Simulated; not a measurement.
# Simulated STM of W(310)

Aim: Tersoff-Hamann images and vacuum spectra of W(310).

Calculated with an electronic-structure code; plane-wave DFT, PBE-D3(BJ), built-in PAW, in the first sound run; inputs show where later runs differ.

## (1) The starting structure

The cell holds 10 atoms: 10 W. Cell: a = 3.160 Å, b = 5.240 Å, c = 25.994 Å, α = 90.0°, β = 90.0°, γ = 107.5°. Vacuum lies along c.

Structure file:

```cif
data_structure
_symmetry_space_group_name_H-M 'P 1'
_symmetry_Int_Tables_number 1
_cell_length_a 3.1600
_cell_length_b 5.2403
_cell_length_c 25.9935
_cell_angle_alpha 90.000
_cell_angle_beta 90.000
_cell_angle_gamma 107.548
_cell_volume 410.40
loop_
_atom_site_label
_atom_site_type_symbol
_atom_site_fract_x
_atom_site_fract_y
_atom_site_fract_z
_atom_site_occupancy
W1 W 0.90000 0.80000 0.32700 1
W2 W 0.20000 0.40000 0.36545 1
W3 W 0.50000 0.00000 0.40389 1
W4 W 0.80000 0.60000 0.44233 1
W5 W 0.10000 0.20000 0.48078 1
W6 W 0.40000 0.80000 0.51922 1
W7 W 0.70000 0.40000 0.55767 1
W8 W 0.00000 0.00000 0.59611 1
W9 W 0.30000 0.60000 0.63455 1
W10 W 0.60000 0.20000 0.67300 1
```

## (2) Relaxation

The structure is relaxed first, because levels and dipoles at a surface follow the positions of the outer atoms.

The input, input.yaml:

```yaml
crystal:
  lattice:
    - [3.16, 0.0, 0.0]
    - [-1.58, 4.9963987, 0.0]
    - [0.0, 0.0, 25.9935176655]
  atoms:
    - { symbol: W, position: [0.9, 0.8, 0.3270046059] }
    - { symbol: W, position: [0.2, 0.4, 0.3654480268] }
    - { symbol: W, position: [0.5, 0.0, 0.4038914477] }
    - { symbol: W, position: [0.8, 0.6, 0.4423348686] }
    - { symbol: W, position: [0.1, 0.2, 0.4807782895] }
    - { symbol: W, position: [0.4, 0.8, 0.5192217105] }
    - { symbol: W, position: [0.7, 0.4, 0.5576651314] }
    - { symbol: W, position: [0.0, 0.0, 0.5961085523] }
    - { symbol: W, position: [0.3, 0.6, 0.6345519732] }
    - { symbol: W, position: [0.6, 0.2, 0.6729953941] }
kpoints:
  mp_grid: { grid: [9, 6, 1] }
hamiltonian:
  xc: pbe
  dispersion: d3bj
scf:
  occupations: { method: fermi_dirac, width: 0.1 }
  convergence: { dr2_threshold: 1.0e-08 }
efield:
  axis: 3
  dipole_correction: true
  ramp_position: 0.97
  ramp_width: 0.06
relax:
  f_tol: 0.015
  max_steps: 90
  constraints: [{ sites: [0, 1, 2] }]
output:
  write_potential: true
  write_density: true
  volumetric_format: npy
```

Started as:

```bash
$ dft run input.yaml --threads 4 --pin off --max-ram 6144MiB --backend cpu --events-out ev --progress --plain --runs-dir out
```

Numbers of over 12 decimals in the logs are rounded to 6 here.

The log of the run:

```text
Warning: crystal.symmetry: narrowed to the stabiliser of the k-point mesh — unitary ops 2 → 1; excluded 1 operation that carries a point of the 9×6×1 mesh (shift [0, 0, 0]) off the mesh (the run samples exactly the mesh kpoints.mp_grid names, as under crystal.symmetry.detect: false, and its converged state has the mesh's symmetry, not the crystal's; ε∞, the Born charges and the force constants of a linear response (`dielectric:` by the response, `phonons.method: dfpt`) are averaged over those of the crystal's operations that the state keeps within a tolerance, where `mesh_tensors`, `unaveraged_element` or `gamma_mean_max_change_ev_ang2` stands beside them; [rest of the remark cut]
Engine: dft, x86_64-unknown-linux-gnu
Pseudopotentials: kind: paw
Pseudopotential: W, paw, valence charge 14, recommended cutoff 420 eV (normal), W.paw
Functional definition: PBE
  parameter kappa = 0.804
  parameter beta = 0.066725
  exchange = pbe_x(kappa = kappa, mu = beta*pi^2/3)
  correlation = pbe_c(beta = beta)
Crystal: 10 atoms, lattice volume = 410.402 Å³
Basis set: ecut = 420 eV, 8067 PW (Γ), exchange–correlation on 48×72×360 points (8 copies of the dense FFT grid, shifted against one another)
Bands: 84, of which v1, the nominal top of the filled ones, is band 70 counted from 1 (69 counted from 0)
Symmetry: 1 space group operations
k-points: 28 of 54 (time reversal used)
Non-local potential: W, projectors of the file, l = 0: 3, l = 1: 2, l = 2: 2, l = 3: 1
PAW form: soft (Blöchl's): semilocal exchange-correlation on the pseudo side does not see the compensation charge
PAW one-centre angular grid: W, 590 points (default); XC on 64 Gauss nodes
Initial density: superposition of atomic densities (neutral atoms: chi_scale 0, normalization atom), corrected by the library's trained network
Initial wavefunctions: pseudopotential atomic-orbital guess
Functional: x = pbe(κ = 0.804, μ = 0.219515), c = pbe(β = 0.066725)
SCF iter   1: F=—  HF=-103845.638385 eV  |F-HF|=—  |Δ(HF+E_count)|=         —  Δρ=4.70e-3  dr2=1.08e0  ethr=1.77e-3  p=0.000 e·Å  D=1.64e-13 V/Å  ΔV_dip=-0.00 eV  dr2_dipole=2.54e-9  V_vac-E_F(+/−)=4.21/4.21 eV  ⟨swp⟩=9.8  Hψ=11534  notcnv=0
efield: sawtooth ramp at fractional position 0.9700 (set: `efield.ramp_position`, or a place that a band, a saddle search or an elastic batch's reference lends), width 0.0600; the density the first Hamiltonian is built on has a dipole p = 0.000 e·Å; the dipole correction subtracts the counter field D = 1.64e-13 V/Å, which shifts the + side's vacuum level by -0.00 eV against the − side's; the planar-averaged density in the ramp window peaks in size at 1.0e-5 e/Å³
preconditioner: auto → LDOS  [metal: Δε(μ)=0.002 eV  Ē_g=4.449 eV  σ=0.100 eV  W_gap=0.00  n_scr=76 (ndim 8)  ℏωp=14.2 eV  f_vac=0.530  D(μ)=7.80/eV (n_scr^D=36)  β→1.0]
SCF iter   2: F=—  HF=-103845.607435 eV  |F-HF|=—  |Δ(HF+E_count)|=   3.09e-2  Δρ=2.07e-3  dr2=9.71e-2  ethr=7.71e-4  p=-0.000 e·Å  D=-1.75e-6 V/Å  ΔV_dip=0.00 eV  dr2_dipole=5.67e-9  V_vac-E_F(+/−)=4.08/4.08 eV  ⟨swp⟩=2.4  Hψ=2971  notcnv=0
SCF iter   3: F=—  HF=-103845.603139 eV  |F-HF|=—  |Δ(HF+E_count)|=   4.30e-3  Δρ=6.13e-4  dr2=3.97e-3  ethr=6.93e-5  p=-0.000 e·Å  D=-1.22e-6 V/Å  ΔV_dip=0.00 eV  dr2_dipole=1.84e-11  V_vac-E_F(+/−)=4.08/4.08 eV  ⟨swp⟩=2.0  Hψ=3030  notcnv=0
SCF iter   4: F=—  HF=-103845.602890 eV  |F-HF|=—  |Δ(HF+E_count)|=   2.50e-4  Δρ=2.12e-4  dr2=4.34e-4  ethr=2.83e-6  p=-0.000 e·Å  D=-7.93e-7 V/Å  ΔV_dip=0.00 eV  dr2_dipole=6.25e-11  V_vac-E_F(+/−)=4.08/4.08 eV  ⟨swp⟩=3.0  Hψ=3676  notcnv=0
SCF iter   5: F=—  HF=-103845.602891 eV  |F-HF|=—  |Δ(HF+E_count)|=   1.99e-6  Δρ=5.08e-5  dr2=2.36e-5  ethr=3.10e-7  p=-0.000 e·Å  D=-4.27e-7 V/Å  ΔV_dip=0.00 eV  dr2_dipole=9.88e-12  V_vac-E_F(+/−)=4.08/4.08 eV  ⟨swp⟩=2.6  Hψ=3369  notcnv=0
SCF iter   6: F=—  HF=-103845.602947 eV  |F-HF|=—  |Δ(HF+E_count)|=   5.52e-5  Δρ=1.90e-5  dr2=3.64e-6  ethr=1.69e-8  p=-0.000 e·Å  D=-1.93e-7 V/Å  ΔV_dip=0.00 eV  dr2_dipole=8.08e-13  V_vac-E_F(+/−)=4.08/4.08 eV  ⟨swp⟩=3.2  Hψ=4156  notcnv=0
SCF iter   7: F=—  HF=-103845.603083 eV  |F-HF|=—  |Δ(HF+E_count)|=   1.36e-4  Δρ=6.08e-6  dr2=4.90e-7  ethr=2.60e-9  p=-0.000 e·Å  D=-9.14e-8 V/Å  ΔV_dip=0.00 eV  dr2_dipole=2.89e-13  V_vac-E_F(+/−)=4.08/4.08 eV  ⟨swp⟩=2.6  Hψ=3977  notcnv=0
SCF iter   8: F=—  HF=-103845.603083 eV  |F-HF|=—  |Δ(HF+E_count)|=   2.12e-7  Δρ=2.00e-6  dr2=3.60e-8  ethr=3.50e-10  p=-0.000 e·Å  D=-2.18e-8 V/Å  ΔV_dip=0.00 eV  dr2_dipole=1.44e-14  V_vac-E_F(+/−)=4.08/4.08 eV  ⟨swp⟩=2.4  Hψ=3660  notcnv=0
SCF iter   9: F=—  HF=-103845.603083 eV  |F-HF|=—  |Δ(HF+E_count)|=   2.60e-8  Δρ=9.01e-7  dr2=1.00e-8  ethr=7.14e-12  p=-0.000 e·Å  D=-3.34e-9 V/Å  ΔV_dip=0.00 eV  dr2_dipole=1.42e-13  V_vac-E_F(+/−)=4.08/4.08 eV  ⟨swp⟩=12.4  Hψ=18291  notcnv=0
SCF iter  10: F=-103845.603083 eV  HF=-103845.603083 eV  |F-HF|=7.86e-10  |Δ(HF+E_count)|=   1.03e-8  Δρ=4.03e-7  dr2=1.58e-9  ethr=7.14e-12  p=-0.000 e·Å  D=-1.09e-10 V/Å  ΔV_dip=0.00 eV  dr2_dipole=1.67e-14  V_vac-E_F(+/−)=4.08/4.08 eV  ⟨swp⟩=10.9  Hψ=16173  notcnv=0
WARN: dispersion: an atom stands within reach of a switch of its C6 between two reference coordination numbers of its element: through that C6 alone, e_disp changes by 0.025 eV or more while the distances to its neighbours run over a stretch of 0.05 Å that contains this geometry (sites counted from 0 in the run's list of atoms or, in a supercell that it derives, in that cell's: here a list of 10) — site 0 (W): coordination number 6.569 (about 6.26 to 6.88 with every neighbour 0.05 Å farther or nearer), switch near 6.422 between the references 10.915 (weight 1.00) and 1.929 (weight 0.00), e_disp changing by some 0.12 eV; [rest of the remark cut]
SCF 1 converged in 10 iterations: F = -103845.603083 eV  dr2 = 1.58e-9
  greatest PAW one-centre occupation: 1.000 electrons in one spin orbital (limit 2), on the W atom at site 0 (counted from 0), in its partial waves of l = 0
relax step   1: F+E_penalty+E_count = -103845.60308314 eV  Δ(F+E_penalty+E_count) = +0.000e0 eV  max|allowed force component| = 2.057e0 eV/Å  Δτ_max = 0.0000 Å  (10 SCF iters, accepted)
Initial density: handed on by an earlier stage of this run
Initial wavefunctions: those handed on with the density
iter 1 solved again at ethr=3.86e-4 eV; its pass at ethr=3.10e-3 eV (dr2=5.40e-1 eV) is discarded
[...]
relax step   3: F+E_penalty+E_count = -103845.83023321 eV  Δ(F+E_penalty+E_count) = -4.039e-2 eV  max|allowed force component| = 2.340e-1 eV/Å  Δτ_max = 0.0998 Å  (10 SCF iters, accepted)
[...]
relax step   4: F+E_penalty+E_count = -103845.83139037 eV  Δ(F+E_penalty+E_count) = -1.157e-3 eV  max|allowed force component| = 2.658e-1 eV/Å  Δτ_max = 0.1012 Å  (10 SCF iters, accepted)
[...]
relax step   5: F+E_penalty+E_count = -103845.84260117 eV  Δ(F+E_penalty+E_count) = -1.121e-2 eV  max|allowed force component| = 4.771e-2 eV/Å  Δτ_max = 0.0655 Å  (10 SCF iters, accepted)
[...]
relax step   6: F+E_penalty+E_count = -103845.84276881 eV  Δ(F+E_penalty+E_count) = -1.676e-4 eV  max|allowed force component| = 2.055e-2 eV/Å  Δτ_max = 0.0039 Å  (6 SCF iters, accepted)
SCF iter   1: F=—  HF=-103845.842630 eV  |F-HF|=—  |Δ(HF+E_count)|=         —  Δρ=8.54e-5  dr2=9.87e-5  ethr=5.44e-7  p=-0.003 e·Å  D=-1.38e-3 V/Å  ΔV_dip=0.04 eV  dr2_dipole=2.21e-5  V_vac-E_F(+/−)=4.10/4.07 eV  ⟨swp⟩=2.0  Hψ=3806  notcnv=0
efield: sawtooth ramp at fractional position 0.9700 (set: `efield.ramp_position`, or a place that a band, a saddle search or an elastic batch's reference lends), width 0.0600; the density the first Hamiltonian is built on has a dipole p = -0.003 e·Å; the dipole correction subtracts the counter field D = -1.38e-3 V/Å, which shifts the + side's vacuum level by +0.04 eV against the − side's; the planar-averaged density in the ramp window peaks in size at 6.7e-7 e/Å³
preconditioner: auto → LDOS  [metal: Δε(μ)=0.008 eV  Ē_g=4.518 eV  σ=0.100 eV  W_gap=0.02  n_scr=76 (ndim 8)  ℏωp=14.2 eV  f_vac=0.535  D(μ)=7.14/eV (n_scr^D=36)  β→1.0]
SCF iter   2: F=—  HF=-103845.842659 eV  |F-HF|=—  |Δ(HF+E_count)|=   2.91e-5  Δρ=4.03e-5  dr2=2.35e-5  ethr=7.05e-8  p=-0.003 e·Å  D=-1.41e-3 V/Å  ΔV_dip=0.04 eV  dr2_dipole=4.64e-8  V_vac-E_F(+/−)=4.10/4.07 eV  ⟨swp⟩=2.0  Hψ=3535  notcnv=0
SCF iter   3: F=—  HF=-103845.842656 eV  |F-HF|=—  |Δ(HF+E_count)|=   2.16e-6  Δρ=1.29e-5  dr2=1.84e-6  ethr=1.68e-8  p=-0.003 e·Å  D=-1.44e-3 V/Å  ΔV_dip=0.04 eV  dr2_dipole=5.46e-10  V_vac-E_F(+/−)=4.10/4.07 eV  ⟨swp⟩=3.2  Hψ=4980  notcnv=0
SCF iter   4: F=—  HF=-103845.842796 eV  |F-HF|=—  |Δ(HF+E_count)|=   1.40e-4  Δρ=2.86e-6  dr2=7.06e-8  ethr=1.32e-9  p=-0.003 e·Å  D=-1.44e-3 V/Å  ΔV_dip=0.04 eV  dr2_dipole=3.78e-9  V_vac-E_F(+/−)=4.10/4.07 eV  ⟨swp⟩=2.1  Hψ=3407  notcnv=0
SCF iter   5: F=—  HF=-103845.842796 eV  |F-HF|=—  |Δ(HF+E_count)|=   5.90e-8  Δρ=1.22e-6  dr2=1.88e-8  ethr=7.14e-12  p=-0.003 e·Å  D=-1.45e-3 V/Å  ΔV_dip=0.04 eV  dr2_dipole=5.70e-10  V_vac-E_F(+/−)=4.10/4.07 eV  ⟨swp⟩=12.5  Hψ=18688  notcnv=0
SCF iter   6: F=-103845.842796 eV  HF=-103845.842796 eV  |F-HF|=1.16e-10  |Δ(HF+E_count)|=   9.76e-9  Δρ=4.11e-7  dr2=2.07e-9  ethr=7.14e-12  p=-0.003 e·Å  D=-1.46e-3 V/Å  ΔV_dip=0.04 eV  dr2_dipole=9.22e-13  V_vac-E_F(+/−)=4.10/4.07 eV  ⟨swp⟩=11.3  Hψ=16390  notcnv=0
WARN: dispersion: an atom stands within reach of a switch of its C6 between two reference coordination numbers of its element: through that C6 alone, e_disp changes by 0.025 eV or more while the distances to its neighbours run over a stretch of 0.05 Å that contains this geometry (sites counted from 0 in the run's list of atoms or, in a supercell that it derives, in that cell's: here a list of 10) — site 0 (W): coordination number 6.597 (about 6.29 to 6.91 with every neighbour 0.05 Å farther or nearer), switch near 6.422 between the references 10.915 (weight 1.00) and 1.929 (weight 0.00), e_disp changing by some 0.12 eV. [rest of the remark cut]
SCF 7 converged in 6 iterations: F = -103845.842796 eV  dr2 = 2.07e-9
relax step   7: F+E_penalty+E_count = -103845.84279640 eV  Δ(F+E_penalty+E_count) = -2.759e-5 eV  max|allowed force component| = 1.270e-3 eV/Å  Δτ_max = 0.0017 Å  (6 SCF iters, accepted)
NSCF: frozen V_eff on 28 k-points
the band table was solved once a step of the walk had ended and its energy, with any forces and stress, was formed, with the checks that follow a solve (10820 applications of the Hamiltonian). They found nothing against the state; the energy, forces and stress were not computed again (output.eigenvalues in the input reference)
WARN: The output density's exchange-correlation potential varies sharply where the density is thin. Do not read a vacuum level from v_tot or v_xc, or from such a field of the output density. On a cell that repeats whose density bears no net charge and no dipole along the vacuum's axis use v_es (v_loc + v_h of the components); under efield.dipole_correction with no amplitude use v_es + v_field, which holds any externa [...]
SCF converged after 6 iterations
Free energy (F): -103845.842796 eV
Harris-Foulkes:  -103845.842796 eV  (|F-HF|=1.16e-10)
Internal energy: -103845.605177 eV  (E = F + TS)
E sigma→0 (E₀):  -103845.723987 eV
Entropy (-TS):   -0.237619 eV (-23.762 meV/atom)
Fermi energy:    6.281938 eV
Dipole field:    D = -0.001458 V/Å  (p = -0.003308 e·Å, saw-weighted, corrected)
Work function:   Φ+ = 4.1048 eV   Φ− = 4.0669 eV
Levels:          The Fermi level and band energies are counted from a zero that moves with the ramp; work functions are not
--- Per-component energies (eV) ---
  E_band       = -3077.003984
  E_kinetic    = 4485.999904
  E_local      = -192016.965057  (includes V_loc(G=0)·N_el)
  E_nonlocal   = 12.850442
  E_hartree    = 94033.081310
  E_xc         = -2659.535732
  E_vxc        = -2374.880543  (∫ρ·V_xc dr)
  E_paw        = -85625.623162  (= ΣΔE_a)
  E_vpaw       = -1250.172212  (= ΣTr[D̂ρ^β])
  E_aug_tail   = -0.000582  (compensation charges beyond the density's cutoff)
  E_efield     = 0.000002  (sawtooth field / dipole correction)
  E_vefield    = -0.005100  (∫n·V_field dr)
  E_ewald      = 77929.735138
  E_disp       = -5.147440  (pairwise vdW)
  E_smearing   = -0.237619  (= −TS)
  E_closure    = -0.000000  (closes the sum)
  Σ components = -103845.842796   (vs F -103845.842796, Δ=0.00e0)
--- Forces (eV/Å), atoms counted from 1 ---
  atom   1  W      0.00053693    -0.38967587     1.99014381
  atom   2  W      0.00183370     0.49472515    -0.76265553
  atom   3  W     -0.00239275    -0.10484429    -1.22667520
  atom   4  W     -0.00004458     0.00025638    -0.00037750
  atom   5  W      0.00002990     0.00015579     0.00009805
  atom   6  W     -0.00008959    -0.00055427    -0.00002159
  atom   7  W      0.00004880    -0.00019530    -0.00022264
  atom   8  W      0.00008645    -0.00022095    -0.00126611
  atom   9  W     -0.00008912     0.00126977     0.00026613
  atom  10  W      0.00007987    -0.00091333     0.00071602
  max |Σ_I F_I| component: 5.43e-6 eV/Å
--- Band table (eV; the first three rows and the last of 28) ---
  k-point 0: bands = [... 66 lower, 5.5561, 5.7274, 5.8614, 5.8909, 6.2741, 6.4147, 6.4543, 6.7891, ... 10 higher]
  k-point 1: bands = [... 66 lower, 5.6444, 5.6851, 5.8636, 6.0182, 6.1286, 6.3837, 6.4670, 6.6630, ... 10 higher]
  k-point 2: bands = [... 66 lower, 5.5452, 5.9287, 5.9623, 6.1742, 6.3447, 6.4747, 6.7840, 6.9229, ... 10 higher]
  k-point 27: bands = [... 66 lower, 5.2614, 5.6902, 6.1322, 6.3633, 6.6564, 6.9839, 7.2278, 7.4254, ... 10 higher]
--- Relaxed structure (7 steps of the walk, 7 accepted, 0 SCFs on fresh bases) ---
  F+E_penalty+E_count = -103845.84279640 eV   max|allowed force component| = 1.270e-3 eV/Å
  atoms:
    - { symbol: W, position: [0.900000, 0.8, 0.327005] }
    - { symbol: W, position: [0.2, 0.4, 0.3654480268] }
    - { symbol: W, position: [0.500000, 0.0, 0.4038914477] }
    - { symbol: W, position: [0.798660, 0.597433, 0.441278] }
    - { symbol: W, position: [0.097890, 0.196005, 0.480502] }
    - { symbol: W, position: [0.398941, 0.798123, 0.518878] }
    - { symbol: W, position: [0.699494, 0.399437, 0.556700] }
    - { symbol: W, position: [-0.00266245, -0.00487525, 0.596220] }
    - { symbol: W, position: [0.295668, 0.592216, 0.634799] }
    - { symbol: W, position: [0.604196, 0.209766, 0.665661] }
```

Wall time 2.5 min (4 threads of AMD EPYC 7B13 (Zen 3), shared host); peak memory 1.4 GiB; 9.7 min of CPU time.

Relaxation path:

| step | energy less that of the first step (eV) | largest force component (eV/Å) |
| --- | --- | --- |
| 1 | 0.0000 | 2.0571 |
| 2 | -0.1868 | 0.8583 |
| 3 | -0.2272 | 0.2340 |
| 4 | -0.2283 | 0.2658 |
| 5 | -0.2395 | 0.0477 |
| 6 | -0.2397 | 0.0206 |
| 7 | -0.2397 | 0.0013 |

The atoms that moved most (Å):

| atom | dx | dy | dz | length |
| --- | --- | --- | --- | --- |
| W10 | -0.002 | 0.049 | -0.191 | 0.197 |
| W9 | -0.001 | -0.039 | 0.006 | 0.039 |
| W4 | 0.000 | -0.013 | -0.027 | 0.030 |
| W7 | -0.001 | -0.003 | -0.025 | 0.025 |
| W8 | -0.001 | -0.024 | 0.003 | 0.025 |
| W5 | 0.000 | -0.020 | -0.007 | 0.021 |
| W6 | 0.000 | -0.009 | -0.009 | 0.013 |

Numbers from this step:

* energy at zero smearing: -103845.7240 eV
* work function, upper face: 4.105 eV
* work function, lower face: 4.067 eV
* dipole along the normal: -0.003308 e·Å
* step between the vacuum levels: 0.03791 eV

The relaxation took 7 steps and lowered the energy by 0.24 eV; the largest force on the free atoms ends at 0.0013 eV/Å.

The work function of the upper face is 4.10 eV.

(Continued in part 2 of 3.)

[Logs are printed without paths, hosts, clocks, repeated set-up lines and the standing remarks that a program may print on its own settings, such as how far it seeks lower states.]

[Hosts, paths, dates, database ids (printed as entryN), source tags and the programs' standing remarks are cut or masked in the printed files.]
